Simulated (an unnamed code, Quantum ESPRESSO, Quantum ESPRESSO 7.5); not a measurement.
## Charging Ag(111), 4 layers, one monolayer of Li on fcc sites

Aim: potential against charge for Ag(111), 4 layers, one monolayer of Li on fcc sites facing a metal electrode, and the capacitance that follows.

Main program and level: Quantum ESPRESSO 7.5; plane-wave DFT, PBE, GBRV ultrasoft pseudopotentials (geometry by the unnamed code with PAW datasets; geometry under PBE).

## (1) The structure

The cell holds 5 atoms: 4 Ag and 1 Li. Its edges and angles: a = 2.892 Å, b = 2.892 Å, c = 25.084 Å, α = 90.0°, β = 90.0°, γ = 60.0°. It derives from Ag. Vacuum lies along c.

## (2) Geometry from the unnamed code

A relaxation in the unnamed code fixes the structure of this slab for the runs on it.

The input, input.yaml:

```yaml
crystal:
  lattice:
    - [2.8920667351, 0.0, 0.0]
    - [1.4460333675, 2.504603262, 0.0]
    - [0.0, 0.0, 25.084087803]
  atoms:
    - { symbol: Ag, position: [0.0, 0.0, 0.3109541021] }
    - { symbol: Ag, position: [0.3333333333, 0.3333333333, 0.4050919723] }
    - { symbol: Ag, position: [0.6666666667, 0.6666666667, 0.4992298425] }
    - { symbol: Ag, position: [0.0, 0.0, 0.5933677126] }
    - { symbol: Li, position: [0.3333333333, 0.3333333333, 0.6794714656] }
kpoints:
  mp_grid: { grid: [12, 12, 1] }
hamiltonian:
  xc: pbe
scf:
  occupations: { method: fermi_dirac, width: 0.1 }
  convergence: { dr2_threshold: 1.0e-08 }
efield:
  axis: 3
  dipole_correction: true
  ramp_position: 0.97
  ramp_width: 0.04
relax:
  f_tol: 0.01
  constraints: [{ sites: [0, 1] }]
output:
  write_potential: true
  write_density: true
  volumetric_format: npy
```

On the command line:

```console
dft run input.yaml --threads 4 --pin off --max-ram 8192MiB --backend cpu --events-out ev --progress --plain --runs-dir out
```

Numbers of over 12 decimals in the logs are rounded to 6 here.

Output:

```text
Engine: dft, aarch64-unknown-linux-gnu
Pseudopotentials: kind: paw
Pseudopotential: Ag, paw, valence charge 19, recommended cutoff 420 eV (normal), Ag.paw
Pseudopotential: Li, paw, valence charge 3, recommended cutoff 420 eV (normal), Li.paw
Functional definition: PBE
  parameter kappa = 0.804
  parameter beta = 0.066725
  exchange = pbe_x(kappa = kappa, mu = beta*pi^2/3)
  correlation = pbe_c(beta = beta)
Crystal: 5 atoms, lattice volume = 181.696 Å³
Basis set: ecut = 420 eV, 3551 PW (Γ), exchange–correlation on 40×40×360 points (8 copies of the dense FFT grid, shifted against one another)
Bands: 48, of which v1, the nominal top of the filled ones, is band 40 counted from 1 (39 counted from 0)
Symmetry: 6 space group operations
Space group: P3m1 (ITA 156), of the structure as read, at distance tolerance 5.7e-5 Å
k-points: 19 of 144 (time reversal used)
Non-local potential: Ag, projectors of the file, l = 0: 3, l = 1: 2, l = 2: 2, l = 3: 1
Non-local potential: Li, projectors of the file, l = 0: 3, l = 1: 2, l = 2: 1
PAW form: soft (Blöchl's): semilocal exchange-correlation on the pseudo side does not see the compensation charge
PAW one-centre angular grid: Ag, 590 points (default); XC on 64 Gauss nodes
PAW one-centre angular grid: Li, 110 points (default); XC on 64 Gauss nodes
Initial density: superposition of atomic densities (neutral atoms: chi_scale 0, normalization atom), corrected by the library's trained network
Initial wavefunctions: pseudopotential atomic-orbital guess
Functional: x = pbe(κ = 0.804, μ = 0.219515), c = pbe(β = 0.066725)
SCF iter   1: F=—  HF=-30566.440822 eV  |F-HF|=—  |Δ(HF+E_count)|=         —  Δρ=1.59e-3  dr2=2.28e-1  ethr=1.77e-3  p=0.041 e·Å  D=4.06e-2 V/Å  ΔV_dip=-1.02 eV  dr2_dipole=1.40e-1  V_vac-E_F(+/−)=3.41/4.42 eV  ⟨swp⟩=9.1  Hψ=3899  notcnv=0  defer=13
efield: sawtooth ramp at fractional position 0.9700 (set: `efield.ramp_position`, or a place that a band, a saddle search or an elastic batch's reference lends), width 0.0400; the density the first Hamiltonian is built on has a dipole p = 0.041 e·Å; the dipole correction subtracts the counter field D = 4.06e-2 V/Å, which shifts the + side's vacuum level by -1.02 eV against the − side's; the planar-averaged density in the ramp window peaks in size at 4.8e-5 e/Å³
preconditioner: auto → LDOS  [metal: Δε(μ)=0.106 eV  Ē_g=8.632 eV  σ=0.100 eV  W_gap=0.25  n_scr=18 (ndim 8)  ℏωp=18.5 eV  f_vac=0.514  D(μ)=2.01/eV (n_scr^D=10)  β→1.0]
SCF iter   2: F=—  HF=-30566.438136 eV  |F-HF|=—  |Δ(HF+E_count)|=   2.69e-3  Δρ=8.14e-4  dr2=3.29e-3  ethr=2.89e-4  p=0.038 e·Å  D=3.74e-2 V/Å  ΔV_dip=-0.94 eV  dr2_dipole=1.19e-3  V_vac-E_F(+/−)=3.53/4.47 eV  ⟨swp⟩=1.7  Hψ=1181  notcnv=0  defer=21
SCF iter   3: F=—  HF=-30566.438387 eV  |F-HF|=—  |Δ(HF+E_count)|=   2.51e-4  Δρ=7.86e-4  dr2=2.21e-3  ethr=4.17e-6  p=0.036 e·Å  D=3.58e-2 V/Å  ΔV_dip=-0.90 eV  dr2_dipole=1.75e-4  V_vac-E_F(+/−)=3.56/4.46 eV  ⟨swp⟩=2.3  Hψ=1694  notcnv=0  defer=21
SCF iter   4: F=—  HF=-30566.438025 eV  |F-HF|=—  |Δ(HF+E_count)|=   3.62e-4  Δρ=2.23e-4  dr2=1.17e-4  ethr=2.79e-6  p=0.036 e·Å  D=3.56e-2 V/Å  ΔV_dip=-0.89 eV  dr2_dipole=1.42e-5  V_vac-E_F(+/−)=3.57/4.46 eV  ⟨swp⟩=2.0  Hψ=1348  notcnv=0  defer=21
SCF iter   5: F=—  HF=-30566.437998 eV  |F-HF|=—  |Δ(HF+E_count)|=   2.67e-5  Δρ=5.15e-5  dr2=1.27e-5  ethr=1.48e-7  p=0.035 e·Å  D=3.52e-2 V/Å  ΔV_dip=-0.88 eV  dr2_dipole=1.02e-7  V_vac-E_F(+/−)=3.58/4.46 eV  ⟨swp⟩=3.0  Hψ=1803  notcnv=0  defer=21
SCF iter   6: F=—  HF=-30566.437996 eV  |F-HF|=—  |Δ(HF+E_count)|=   2.31e-6  Δρ=2.97e-5  dr2=3.49e-6  ethr=1.61e-8  p=0.035 e·Å  D=3.48e-2 V/Å  ΔV_dip=-0.87 eV  dr2_dipole=6.48e-9  V_vac-E_F(+/−)=3.59/4.46 eV  ⟨swp⟩=2.1  Hψ=1319  notcnv=0  defer=21
SCF iter   7: F=—  HF=-30566.438058 eV  |F-HF|=—  |Δ(HF+E_count)|=   6.19e-5  Δρ=1.78e-5  dr2=1.07e-6  ethr=4.42e-9  p=0.035 e·Å  D=3.46e-2 V/Å  ΔV_dip=-0.87 eV  dr2_dipole=2.80e-11  V_vac-E_F(+/−)=3.59/4.46 eV  ⟨swp⟩=2.1  Hψ=1331  notcnv=0  defer=21
SCF iter   8: F=—  HF=-30566.438058 eV  |F-HF|=—  |Δ(HF+E_count)|=   4.27e-9  Δρ=6.89e-6  dr2=2.01e-7  ethr=1.36e-9  p=0.035 e·Å  D=3.45e-2 V/Å  ΔV_dip=-0.87 eV  dr2_dipole=5.30e-9  V_vac-E_F(+/−)=3.59/4.46 eV  ⟨swp⟩=2.0  Hψ=1307  notcnv=0  defer=21
SCF iter   9: F=-30566.438058 eV  HF=-30566.438058 eV  |F-HF|=4.15e-9  |Δ(HF+E_count)|=   6.92e-9  Δρ=1.69e-6  dr2=7.68e-9  ethr=1.27e-11  p=0.035 e·Å  D=3.45e-2 V/Å  ΔV_dip=-0.87 eV  dr2_dipole=3.86e-10  V_vac-E_F(+/−)=3.59/4.46 eV  ⟨swp⟩=7.7  Hψ=6331  notcnv=0
SCF 1 converged in 9 iterations: F = -30566.438058 eV  dr2 = 7.68e-9
  greatest PAW one-centre occupation: 1.000 electrons in one spin orbital (limit 2), on the Ag atom at site 3 (counted from 0), in its partial waves of l = 0
relax step   1: F+E_penalty+E_count = -30566.43805800 eV  Δ(F+E_penalty+E_count) = +0.000e0 eV  max|allowed force component| = 2.679e-1 eV/Å  Δτ_max = 0.0000 Å  (9 SCF iters, accepted)
Initial density: handed on by an earlier stage of this run
Initial wavefunctions: those handed on with the density
iter 1 solved again at ethr=1.37e-4 eV; its pass at ethr=3.10e-3 eV (dr2=1.08e-1 eV) is discarded
SCF iter   1: F=—  HF=-30566.466978 eV  |F-HF|=—  |Δ(HF+E_count)|=         —  Δρ=5.00e-3  dr2=1.15e-1  ethr=1.37e-4  p=0.035 e·Å  D=3.45e-2 V/Å  ΔV_dip=-0.87 eV  dr2_dipole=2.41e-2  V_vac-E_F(+/−)=3.62/4.48 eV  ⟨swp⟩=1.1  Hψ=3302  notcnv=0  defer=30
efield: sawtooth ramp at fractional position 0.9700 (set: `efield.ramp_position`, or a place that a band, a saddle search or an elastic batch's reference lends), width 0.0400; the density the first Hamiltonian is built on has a dipole p = 0.035 e·Å; the dipole correction subtracts the counter field D = 3.45e-2 V/Å, which shifts the + side's vacuum level by -0.87 eV against the − side's; the planar-averaged density in the ramp window peaks in size at 2.3e-6 e/Å³
preconditioner: auto → LDOS  [metal: Δε(μ)=0.103 eV  Ē_g=8.563 eV  σ=0.100 eV  W_gap=0.25  n_scr=18 (ndim 8)  ℏωp=18.5 eV  f_vac=0.509  D(μ)=2.21/eV (n_scr^D=10)  β→1.0]
SCF iter   2: F=—  HF=-30566.457400 eV  |F-HF|=—  |Δ(HF+E_count)|=   9.58e-3  Δρ=3.81e-3  dr2=9.66e-2  ethr=1.37e-4  p=0.033 e·Å  D=3.29e-2 V/Å  ΔV_dip=-0.83 eV  dr2_dipole=2.45e-2  V_vac-E_F(+/−)=3.65/4.48 eV  ⟨swp⟩=2.0  Hψ=1686  notcnv=0  defer=30
SCF iter   3: F=—  HF=-30566.446469 eV  |F-HF|=—  |Δ(HF+E_count)|=   1.09e-2  Δρ=6.97e-4  dr2=4.62e-3  ethr=1.22e-4  p=0.034 e·Å  D=3.35e-2 V/Å  ΔV_dip=-0.84 eV  dr2_dipole=1.94e-3  V_vac-E_F(+/−)=3.63/4.47 eV  ⟨swp⟩=2.0  Hψ=1370  notcnv=0  defer=30
[...]
SCF iter   5: F=—  HF=-30566.448895 eV  |F-HF|=—  |Δ(HF+E_count)|=   5.41e-6  Δρ=7.58e-5  dr2=1.75e-5  ethr=1.34e-7  p=0.036 e·Å  D=3.59e-2 V/Å  ΔV_dip=-0.90 eV  dr2_dipole=2.18e-8  V_vac-E_F(+/−)=3.57/4.47 eV  ⟨swp⟩=2.0  Hψ=1304  notcnv=0  defer=26
SCF iter   6: F=—  HF=-30566.448875 eV  |F-HF|=—  |Δ(HF+E_count)|=   2.03e-5  Δρ=1.55e-5  dr2=3.38e-6  ethr=2.21e-8  p=0.036 e·Å  D=3.57e-2 V/Å  ΔV_dip=-0.89 eV  dr2_dipole=1.53e-7  V_vac-E_F(+/−)=3.57/4.47 eV  ⟨swp⟩=2.0  Hψ=1283  notcnv=0  defer=26
SCF iter   7: F=—  HF=-30566.448934 eV  |F-HF|=—  |Δ(HF+E_count)|=   5.89e-5  Δρ=1.64e-5  dr2=7.52e-7  ethr=4.28e-9  p=0.036 e·Å  D=3.55e-2 V/Å  ΔV_dip=-0.89 eV  dr2_dipole=7.69e-8  V_vac-E_F(+/−)=3.57/4.47 eV  ⟨swp⟩=2.2  Hψ=1309  notcnv=0  defer=26
SCF iter   8: F=—  HF=-30566.448934 eV  |F-HF|=—  |Δ(HF+E_count)|=   7.76e-9  Δρ=5.57e-6  dr2=1.41e-7  ethr=9.51e-10  p=0.036 e·Å  D=3.54e-2 V/Å  ΔV_dip=-0.89 eV  dr2_dipole=6.21e-8  V_vac-E_F(+/−)=3.58/4.47 eV  ⟨swp⟩=2.1  Hψ=1445  notcnv=0  defer=26
SCF iter   9: F=—  HF=-30566.448934 eV  |F-HF|=—  |Δ(HF+E_count)|=   1.24e-8  Δρ=2.50e-6  dr2=1.74e-8  ethr=1.79e-10  p=0.036 e·Å  D=3.54e-2 V/Å  ΔV_dip=-0.89 eV  dr2_dipole=9.12e-10  V_vac-E_F(+/−)=3.58/4.47 eV  ⟨swp⟩=2.0  Hψ=1316  notcnv=0  defer=26
SCF iter  10: F=-30566.448934 eV  HF=-30566.448934 eV  |F-HF|=3.35e-10  |Δ(HF+E_count)|=   1.87e-9  Δρ=8.09e-7  dr2=1.76e-9  ethr=1.27e-11  p=0.036 e·Å  D=3.54e-2 V/Å  ΔV_dip=-0.89 eV  dr2_dipole=4.72e-10  V_vac-E_F(+/−)=3.58/4.47 eV  ⟨swp⟩=8.4  Hψ=5353  notcnv=0
SCF 3 converged in 10 iterations: F = -30566.448934 eV  dr2 = 1.76e-9
relax step   3: F+E_penalty+E_count = -30566.44893397 eV  Δ(F+E_penalty+E_count) = -2.759e-3 eV  max|allowed force component| = 1.345e-2 eV/Å  Δτ_max = 0.0661 Å  (10 SCF iters, accepted)
SCF iter   1: F=—  HF=-30566.448974 eV  |F-HF|=—  |Δ(HF+E_count)|=         —  Δρ=1.70e-4  dr2=1.76e-4  ethr=3.37e-6  p=0.036 e·Å  D=3.54e-2 V/Å  ΔV_dip=-0.89 eV  dr2_dipole=2.07e-5  V_vac-E_F(+/−)=3.58/4.47 eV  ⟨swp⟩=2.2  Hψ=1744  notcnv=0  defer=32
efield: sawtooth ramp at fractional position 0.9700 (set: `efield.ramp_position`, or a place that a band, a saddle search or an elastic batch's reference lends), width 0.0400; the density the first Hamiltonian is built on has a dipole p = 0.036 e·Å; the dipole correction subtracts the counter field D = 3.54e-2 V/Å, which shifts the + side's vacuum level by -0.89 eV against the − side's; the planar-averaged density in the ramp window peaks in size at 2.4e-6 e/Å³
preconditioner: auto → LDOS  [metal: Δε(μ)=0.064 eV  Ē_g=8.628 eV  σ=0.100 eV  W_gap=0.16  n_scr=18 (ndim 8)  ℏωp=18.5 eV  f_vac=0.510  D(μ)=2.06/eV (n_scr^D=10)  β→1.0]
SCF iter   2: F=—  HF=-30566.448920 eV  |F-HF|=—  |Δ(HF+E_count)|=   5.42e-5  Δρ=1.49e-4  dr2=1.62e-4  ethr=2.22e-7  p=0.035 e·Å  D=3.52e-2 V/Å  ΔV_dip=-0.88 eV  dr2_dipole=3.13e-5  V_vac-E_F(+/−)=3.58/4.47 eV  ⟨swp⟩=2.0  Hψ=1679  notcnv=0  defer=32
SCF iter   3: F=—  HF=-30566.448902 eV  |F-HF|=—  |Δ(HF+E_count)|=   1.87e-5  Δρ=4.95e-5  dr2=7.98e-6  ethr=2.05e-7  p=0.035 e·Å  D=3.53e-2 V/Å  ΔV_dip=-0.88 eV  dr2_dipole=1.62e-6  V_vac-E_F(+/−)=3.58/4.47 eV  ⟨swp⟩=2.1  Hψ=1268  notcnv=0  defer=32
SCF iter   4: F=—  HF=-30566.448967 eV  |F-HF|=—  |Δ(HF+E_count)|=   6.51e-5  Δρ=4.36e-5  dr2=4.10e-6  ethr=1.01e-8  p=0.035 e·Å  D=3.53e-2 V/Å  ΔV_dip=-0.88 eV  dr2_dipole=9.48e-10  V_vac-E_F(+/−)=3.58/4.47 eV  ⟨swp⟩=2.8  Hψ=1671  notcnv=0  defer=32
SCF iter   5: F=—  HF=-30566.448966 eV  |F-HF|=—  |Δ(HF+E_count)|=   8.30e-7  Δρ=9.09e-6  dr2=2.86e-7  ethr=5.18e-9  p=0.035 e·Å  D=3.53e-2 V/Å  ΔV_dip=-0.88 eV  dr2_dipole=4.70e-10  V_vac-E_F(+/−)=3.58/4.47 eV  ⟨swp⟩=2.0  Hψ=1269  notcnv=0  defer=32
SCF iter   6: F=—  HF=-30566.448966 eV  |F-HF|=—  |Δ(HF+E_count)|=   4.00e-8  Δρ=3.49e-6  dr2=3.51e-8  ethr=3.62e-10  p=0.035 e·Å  D=3.53e-2 V/Å  ΔV_dip=-0.89 eV  dr2_dipole=1.54e-12  V_vac-E_F(+/−)=3.58/4.47 eV  ⟨swp⟩=2.0  Hψ=1304  notcnv=0  defer=32
SCF iter   7: F=-30566.448966 eV  HF=-30566.448966 eV  |F-HF|=2.08e-9  |Δ(HF+E_count)|=   1.54e-9  Δρ=8.78e-7  dr2=4.76e-9  ethr=1.27e-11  p=0.035 e·Å  D=3.53e-2 V/Å  ΔV_dip=-0.89 eV  dr2_dipole=2.60e-10  V_vac-E_F(+/−)=3.58/4.47 eV  ⟨swp⟩=8.4  Hψ=5544  notcnv=0
SCF 4 converged in 7 iterations: F = -30566.448966 eV  dr2 = 4.76e-9
relax step   4: F+E_penalty+E_count = -30566.44896572 eV  Δ(F+E_penalty+E_count) = -3.174e-5 eV  max|allowed force component| = 6.340e-3 eV/Å  Δτ_max = 0.0061 Å  (7 SCF iters, accepted)
NSCF: frozen V_eff on 19 k-points
the band table was solved once a step of the walk had ended and its energy, with any forces and stress, was formed, with the checks that follow a solve (4335 applications of the Hamiltonian). They found nothing against the state; the energy, forces and stress were not computed again (output.eigenvalues in the input reference)
WARN: The output density's exchange-correlation potential varies sharply where the density is thin. Do not read a vacuum level from v_tot or v_xc, or from such a field of the output density. On a cell that repeats whose density bears no net charge and no dipole along the vacuum's axis use v_es (v_loc + v_h of the components); under efield.dipole_correction with no amplitude use v_es + v_field, which holds any externa [...]
SCF converged after 7 iterations
Free energy (F): -30566.448966 eV
Harris-Foulkes:  -30566.448966 eV  (|F-HF|=2.08e-9)
Internal energy: -30566.382363 eV  (E = F + TS)
E sigma→0 (E₀):  -30566.415664 eV
Entropy (-TS):   -0.066603 eV (-13.321 meV/atom)
Fermi energy:    4.594152 eV
Dipole field:    D = 0.035322 V/Å  (p = 0.035467 e·Å, saw-weighted, corrected)
Work function:   Φ+ = 3.5795 eV   Φ− = 4.4656 eV
Levels:          The Fermi level and band energies are counted from a zero that moves with the ramp; work functions are not
--- Per-component energies (eV) ---
  E_band       = -1981.921339
  E_kinetic    = 2131.006132
  E_local      = -128203.478714  (includes V_loc(G=0)·N_el)
  E_nonlocal   = 286.482076
  E_hartree    = 63206.622124
  E_xc         = -749.438325
  E_vxc        = -952.344488  (∫ρ·V_xc dr)
  E_paw        = -15628.998990  (= ΣΔE_a)
  E_vpaw       = -1658.759385  (= ΣTr[D̂ρ^β])
  E_aug_tail   = 0.001317  (compensation charges beyond the density's cutoff)
  E_efield     = 0.000626  (sawtooth field / dipole correction)
  E_vefield    = 1.936156  (∫n·V_field dr)
  E_ewald      = 48391.421391
  E_smearing   = -0.066603  (= −TS)
  E_closure    = 0.000000  (closes the sum)
  Σ components = -30566.448966   (vs F -30566.448966, Δ=0.00e0)
--- Forces (eV/Å), atoms counted from 1 ---
  atom   1  Ag    -0.00000000     0.00000000    -0.14810816
  atom   2  Ag     0.00000000     0.00000000     0.14565754
  atom   3  Ag     0.00000000     0.00000000     0.00634039
  atom   4  Ag     0.00000000     0.00000000    -0.00358747
  atom   5  Li    -0.00000000    -0.00000000    -0.00029333
  max |Σ_I F_I| component: 8.96e-6 eV/Å
--- Band table (eV; the first three rows and the last of 19) ---
  k-point 0: bands = [... 36 lower, 1.2411, 1.2411, 1.5414, 1.5414, 2.3610, 3.9469, 4.6892, 7.7999, ... 4 higher]
  k-point 1: bands = [... 36 lower, 1.1278, 1.2429, 1.5182, 1.5469, 2.7377, 4.1586, 5.0482, 7.9542, ... 4 higher]
  k-point 2: bands = [... 36 lower, 1.0635, 1.2407, 1.5595, 1.9405, 3.4066, 4.7077, 5.9664, 8.4123, ... 4 higher]
  k-point 18: bands = [... 36 lower, 1.5044, 6.9058, 7.1643, 8.0368, 8.0567, 8.2614, 8.8046, 9.4034, ... 4 higher]
--- Relaxed structure (4 steps of the walk, 4 accepted, 0 SCFs on fresh bases) ---
  F+E_penalty+E_count = -30566.44896572 eV   max|allowed force component| = 6.340e-3 eV/Å
  atoms:
    - { symbol: Ag, position: [-1.4802973661453342e-17, -1.480297366145334e-17, 0.310954] }
    - { symbol: Ag, position: [0.333333, 0.333333, 0.4050919723] }
    - { symbol: Ag, position: [0.666667, 0.666667, 0.500733] }
    - { symbol: Ag, position: [-1.1060320901919459e-17, -1.6479751245022707e-17, 0.597892] }
    - { symbol: Li, position: [0.333333, 0.333333, 0.682478] }
```

Wall time 15 s (4 threads of Arm Neoverse V1, shared host); peak memory 0.53 GiB.

Relaxation path:

```csv
step,energy less that of the first step (eV),largest force component (eV/Å)
1,0.0000,0.2679
2,-0.0081,0.1192
3,-0.0109,0.0135
4,-0.0109,0.0063
```

Forces are held to the 6 operations that the run works with; a distortion that breaks them can't arise in this run.

The atoms that moved most (Å):

```csv
atom,dx,dy,dz,length
Ag4,0.000,0.000,0.113,0.113
Li5,0.000,0.000,0.075,0.075
Ag3,0.000,0.000,0.038,0.038
```

The relaxation lowers the energy by 2 meV an atom. Held were the atoms numbered 1 and 2; the forces quoted are those on the free ones.

Read from the output:

| Item | Value |
| --- | --- |
| free energy | -30566.4490 eV |
| energy at zero smearing | -30566.4157 eV |
| smearing term TS | 0.06660 eV |
| Fermi energy | 4.594 eV |
| symmetry operations | 6 |
| work function of the upper face | 3.580 eV |
| work function of the lower face | 4.466 eV |
| dipole along the normal | 0.03547 e·Å |

(Part 1 of 7 ends here.)

[Logs are printed without paths, hosts, clocks, repeated set-up lines and the standing remarks that a program may print on its own settings, such as how far it seeks lower states.]

[Hosts, paths, dates, database ids (printed as entryN), source tags and the programs' standing remarks are cut or masked in the printed files.]

[Maps of the electrostatic potential energy from the unnamed code leave out the sawtooth potential of an applied field or a dipole correction, so their vacuum need not be flat; planar profiles and work functions include it.]
